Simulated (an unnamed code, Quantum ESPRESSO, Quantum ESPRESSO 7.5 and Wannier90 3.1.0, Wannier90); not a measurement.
# straight chain of alternating Cu and I, spacing 2.42 Å: Wannier functions and conductance

Wanted: localised orbitals and the quantum conductance of this wire: straight chain of alternating Cu and I, spacing 2.42 Å.

Program: Quantum ESPRESSO 7.5 and Wannier90 3.1.0. Level of theory: plane-wave DFT, PBEsol, GBRV ultrasoft pseudopotentials (cross-check by the unnamed code with PAW datasets). Results are calculated unless marked as measured.

Report form: the programs' logs are mostly left out.

### Step 1. The structure

The cell holds 2 atoms: 1 Cu and 1 I. Cell: a = 8.000 Å, b = 8.000 Å, c = 4.843 Å, α = 90.0°, β = 90.0°, γ = 90.0°. Vacuum lies along a and b. The structure's axis is c.

### Step 2. Ground state

File scf.in:

```
&control
  prefix = 'scf'
  outdir = './out'
  pseudo_dir = './pseudo'
  calculation = 'scf'
  tprnfor = .true.
/
&system
  ibrav = 0
  nat = 2
  ntyp = 2
  ecutwfc = 34
  ecutrho = 170
  occupations = 'smearing'
  smearing = 'mv'
  degauss = 0.005
/
&electrons
  conv_thr = 1e-07
  mixing_beta = 0.4
  electron_maxstep = 120
  mixing_mode = 'local-TF'
/
ATOMIC_SPECIES
  Cu  63.5460  cu_pbesol_v1.2.uspp.F.UPF
  I   126.9045  i_pbesol_v1.uspp.F.UPF
CELL_PARAMETERS angstrom
  8.00000000000000 0.00000000000000 0.00000000000000
  0.00000000000000 8.00000000000000 0.00000000000000
  0.00000000000000 0.00000000000000 4.84320000000000
ATOMIC_POSITIONS crystal
  Cu  0.000000000000 0.000000000000 0.000000000000
  I   0.000000000000 0.000000000000 0.500000000000
K_POINTS automatic
  1 1 16 0 0 0
```

The run is started by

```console
$ OMP_NUM_THREADS=1 mpirun -n 2 pw.x -nk 1 -in scf.in > scf.out
```

This step gave:

- free energy: -6375.0763 eV
- Fermi energy: -3.305 eV

The run needed 11 iterations to bring the estimated error under 1e-07 Ry.

### Step 3. Full uniform mesh without symmetry

Wannier90 needs the states on a whole uniform mesh, listed point by point, without symmetry.

nscf.in is the input of step 2 with these lines changed:

```diff
@@ -1,7 +1,6 @@
 &control
-  prefix = 'scf'
+  prefix = 'nscf'
   outdir = './out'
   pseudo_dir = './pseudo'
-  calculation = 'scf'
-  tprnfor = .true.
+  calculation = 'nscf'
 /
@@ -16,5 +15,8 @@
   degauss = 0.005
+  nosym = .true.
+  noinv = .true.
+  nbnd = 29
 /
 &electrons
-  conv_thr = 1e-07
+  conv_thr = 1e-09
   mixing_beta = 0.4
@@ -22,2 +24,3 @@
   mixing_mode = 'local-TF'
+  diago_full_acc = .true.
 /
@@ -33,3 +36,11 @@
   I   0.000000000000 0.000000000000 0.500000000000
-K_POINTS automatic
-  1 1 16 0 0 0
+K_POINTS crystal
+8
+  0.0000000000 0.0000000000 0.0000000000 0.125
+  0.0000000000 0.0000000000 0.1250000000 0.125
+  0.0000000000 0.0000000000 0.2500000000 0.125
+  0.0000000000 0.0000000000 0.3750000000 0.125
+  0.0000000000 0.0000000000 0.5000000000 0.125
+  0.0000000000 0.0000000000 0.6250000000 0.125
+  0.0000000000 0.0000000000 0.7500000000 0.125
+  0.0000000000 0.0000000000 0.8750000000 0.125
```

The run is started by

```console
$ cp -r out/scf.save out/nscf.save
$ cp out/scf.xml out/nscf.xml
$ OMP_NUM_THREADS=1 mpirun -n 2 pw.x -nk 1 -in nscf.in > nscf.out
```

Numbers from this step:

* Fermi energy: -2.531 eV

### Step 4. Neighbour list from wannier90 -pp

The .win file sets projections and windows: states in the frozen window are kept exactly, the outer window gives room to disentangle.

File wan.win:

```
num_wann = 10
num_bands = 29
num_iter = 200
num_print_cycles = 20
conv_tol = 1e-8
conv_window = 5
guiding_centres = true
dis_num_iter = 1500
dis_conv_tol = 1e-8
dis_win_min = -14.3051
dis_win_max = 5.6949
dis_froz_max = -1.8051
search_shells = 120
fermi_energy = -3.3051

transport = true
transport_mode = bulk
one_dim_axis = z
dist_cutoff = 19.27
dist_cutoff_mode = one_dim
tran_win_min = -4.0
tran_win_max = 2.0
tran_energy_step = 0.02

bands_plot = true
bands_num_points = 96
begin kpoint_path
G 0.0 0.0 0.0 Z 0.0 0.0 0.5
end kpoint_path

begin projections
Cu:s;d
I:s;p
end projections

begin unit_cell_cart
ang
  8.0000000000 0.0000000000 0.0000000000
  0.0000000000 8.0000000000 0.0000000000
  0.0000000000 0.0000000000 4.8432000000
end unit_cell_cart

begin atoms_frac
  Cu 0.0000000000 0.0000000000 0.0000000000
  I  0.0000000000 0.0000000000 0.5000000000
end atoms_frac

mp_grid = 1 1 8
begin kpoints
  0.0 0.0 0.0000000000
  0.0 0.0 0.1250000000
  0.0 0.0 0.2500000000
  0.0 0.0 0.3750000000
  0.0 0.0 0.5000000000
  0.0 0.0 0.6250000000
  0.0 0.0 0.7500000000
  0.0 0.0 0.8750000000
end kpoints
```

The run is started by

```console
$ OMP_NUM_THREADS=1 wannier90.x -pp wan > wan.pp.log
```

### Step 5. Overlaps and projections

pw2wannier90.x computes the overlaps between neighbouring k-points and the projections.

File wan.p2w.in:

```
&inputpp
  prefix = 'nscf'
  outdir = './out'
  seedname = 'wan'
  write_mmn = .true.
  write_amn = .true.
  write_unk = .false.
/
```

The run is started by

```console
$ OMP_NUM_THREADS=1 mpirun -n 2 pw2wannier90.x -in wan.p2w.in > wan.p2w.out
```

### Step 6. Localisation, bands and conductance

After disentangling and localising, transport_mode = bulk builds principal layers from hoppings within dist_cutoff and counts open channels.

wan.win is that of step 4.

The run is started by

```console
$ OMP_NUM_THREADS=1 wannier90.x wan > wan.run.log
```

Read from the output:

| Item | Value |
| --- | --- |
| lead channels at the Fermi level, one spin | 0 |
| total spread | 16.05 Å² |
| gauge-invariant spread | 15.03 Å² |
| largest misfit to plane-wave levels between mesh points, inside the frozen window | 0.01060 eV |

Per spin. Quantum conductance of the perfect wire, open channels against energy, zero at the Fermi level:

| energy (eV) | quantum conductance of the perfect wire, open channels |
| --- | --- |
| -4.000 | 1 |
| -3.800 | 1 |
| -3.600 | 1 |
| -3.400 | 1 |
| -3.200 | 4.9e-7 |
| -3.000 | 1.1e-8 |
| -2.800 | 1.2e-8 |
| -2.600 | 2 |
| -2.400 | 2 |
| -2.200 | 2 |
| -2.000 | 3.1e-4 |
| -1.800 | 3.4e-6 |
| -1.600 | 2.00 |
| -1.400 | 3 |
| -1.200 | 2 |
| -1.020 | 2 |
| -0.800 | 2 |
| -0.600 | 2.00 |
| -0.400 | 1.5e-6 |
| -0.200 | 1.0e-9 |
| 0.000 | 0 |
| 0.200 | 0 |
| 0.400 | 0 |
| 0.600 | 1.0e-9 |
| 0.800 | 5.0e-9 |
| 1.000 | 1.1e-7 |
| 1.200 | 1.000 |
| 1.400 | 1 |
| 1.600 | 1 |
| 1.800 | 1 |
| 2.000 | 1 |

Wannier functions:

| no. | x (Å) | y (Å) | z (Å) | spread (Å²) |
| --- | --- | --- | --- | --- |
| 1 | 0 | 0 | 0 | 3.283 |
| 2 | 0 | 0 | 0 | 0.5663 |
| 3 | 0 | 0 | 0 | 0.4782 |
| 4 | 0 | 0 | 0 | 0.4782 |
| 5 | 0 | 0 | 0 | 0.3904 |
| 6 | 0 | 0 | 0 | 0.3943 |
| 7 | 0 | 0 | 2.422 | 4.459 |
| 8 | 0 | 0 | 2.422 | 2.369 |
| 9 | 0 | 0 | 2.422 | 1.817 |
| 10 | 0 | 0 | 2.422 | 1.817 |

The electronic bands at the labelled points (eV, zero at the Fermi level; v1 is the highest filled band, c1 the lowest empty one):

| point | v4 | v3 | v2 | v1 | c1 | c2 |
| --- | --- | --- | --- | --- | --- | --- |
| Γ | -1.71 | -1.59 | -1.33 | -1.33 | 1.18 | 5.39 |
| halfway | -1.32 | -1.30 | -0.97 | -0.97 | 3.21 | 5.70 |
| Z | -1.32 | -1.22 | -0.45 | -0.45 | 5.94 | 6.09 |

Bands and channels are those of the Wannier model: bands that were not projected, and all outside the frozen window, are missing or only approximate.

### Step 7. Neighbour list from wannier90 -pp, with dis_froz_max − E_F = 0.0

How much does a setting matter? One run is repeated with a change.

wan_w.win is the input of step 6 with these lines changed:

```diff
@@ -11,3 +11,3 @@
 dis_win_max = 5.6949
-dis_froz_max = -1.8051
+dis_froz_max = -3.3051
 search_shells = 120
```

The run is started by

```console
$ OMP_NUM_THREADS=1 wannier90.x -pp wan_w > wan_w.pp.log
```

### Step 8. Overlaps and projections

The follow-up step for that run.

File wan_w.p2w.in:

```
&inputpp
  prefix = 'nscf'
  outdir = './out'
  seedname = 'wan_w'
  write_mmn = .true.
  write_amn = .true.
  write_unk = .false.
/
```

The run is started by

```console
$ OMP_NUM_THREADS=1 mpirun -n 2 pw2wannier90.x -in wan_w.p2w.in > wan_w.p2w.out
```

### Step 9. Wannier functions and transport, with dis_froz_max − E_F = 0.0

wan_w.win is the input of step 6 with these lines changed:

```diff
@@ -11,3 +11,3 @@
 dis_win_max = 5.6949
-dis_froz_max = -1.8051
+dis_froz_max = -3.3051
 search_shells = 120
```

The run is started by

```console
$ OMP_NUM_THREADS=1 wannier90.x wan_w > wan_w.run.log
```

The total spread is 16.0 against 16.1 Å². Between −2 and 1.5 eV the channel count differs from the first run's at 0 % of the energies, and at the Fermi level it is 0 against 0.

### Step 10. Cross-check with the unnamed code

A second code with its own PAW datasets, on the same atoms.

Level of this step: plane-wave DFT, PBEsol, unnamed-code PAW (unnamed code).

File input.yaml:

```yaml
crystal:
  lattice:
    - [8.0, 0.0, 0.0]
    - [0.0, 8.0, 0.0]
    - [0.0, 0.0, 4.8432]
  atoms:
    - { symbol: Cu, position: [0.0, 0.0, 0.0] }
    - { symbol: I, position: [0.0, 0.0, 0.5] }
kpoints:
  mp_grid: { grid: [1, 1, 16] }
hamiltonian:
  xc: pbesol
scf:
  occupations: { method: fermi_dirac, width: 0.05 }
  convergence: { dr2_threshold: 1.0e-08 }
output:
  transmission:
    leads: [[0, 0]]
    e_range: [-4.0, 2.0]
    de: 0.05
    kmesh: [1, 1]
    reduced_basis: true
```

The run is started by

```console
$ dft run input.yaml --threads 2 --pin off --max-ram 4096MiB --backend cpu --events-out ev --progress --plain --runs-dir out
```

Elapsed: 44 s, on 2 threads; peak memory 0.54 GiB.

Read from the output:

- free energy: -14020.1110 eV
- Fermi energy: -2.617 eV
- symmetry operations: 16

Per spin. Open channels against energy, zero at the Fermi level:

| energy (eV) | open channels |
| --- | --- |
| -4.000 | 1 |
| -3.800 | 1 |
| -3.600 | 0 |
| -3.400 | 0 |
| -3.200 | 0 |
| -3.000 | 2 |
| -2.800 | 2 |
| -2.600 | 2 |
| -2.400 | 0 |
| -2.200 | 0 |
| -2.000 | 3 |
| -1.800 | 3 |
| -1.600 | 2 |
| -1.400 | 2 |
| -1.200 | 2 |
| -1.000 | 2 |
| -0.800 | 0 |
| -0.600 | 0 |
| -0.400 | 0 |
| -0.200 | 0 |
| 0.000 | 0 |
| 0.200 | 0 |
| 0.400 | 0 |
| 0.600 | 0 |
| 0.800 | 1 |
| 1.000 | 1 |
| 1.200 | 1 |
| 1.400 | 1 |
| 1.600 | 1 |
| 1.800 | 1 |
| 2.000 | 1 |

### Step 11. Outcome

| Property | Result |
| --- | --- |
| open channels at the Fermi level, per spin | 0 |
| gap in the conductance, to one step of the energy grid | 1.62 eV |
| total spread | 16.1 Å² |
| gauge-invariant spread | 15.0 Å² |
| largest band misfit in the frozen window | 0.0106 eV |
| channels at the Fermi level by the unnamed code | 0 |

**Reading.** The wire has no channel at the Fermi level: its conductance has a gap of 1.62 eV. Between -4 and 1.5 eV the channel count from Wannier functions equals that from the unnamed code's layer matching at 51 % of the energies; outside the frozen window the Wannier bands are not held to the plane-wave ones. Each plane-wave level in the frozen window has a Wannier level within 0.02 eV; this test doesn't see extra bands that a model may add. The wire is perfect, so the conductance only counts bands: each channel, with its partner of the other spin, carries G₀ = 2e²/h. It was run without spin polarisation, which was not tested. Spin-orbit coupling is left out; depending on the atoms that carry the levels of interest, it can split and shift them by tens to hundreds of meV.

[Logs are printed without paths, hosts, clocks, repeated set-up lines and the standing remarks that a program may print on its own settings, such as how far it seeks lower states.]

[Hosts, paths, dates, database ids (printed as entryN), source tags and the programs' standing remarks are cut or masked in the printed files.]

[Maps of the electrostatic potential energy from the unnamed code leave out the sawtooth potential of an applied field or a dipole correction, so their vacuum need not be flat; planar profiles and work functions include it.]
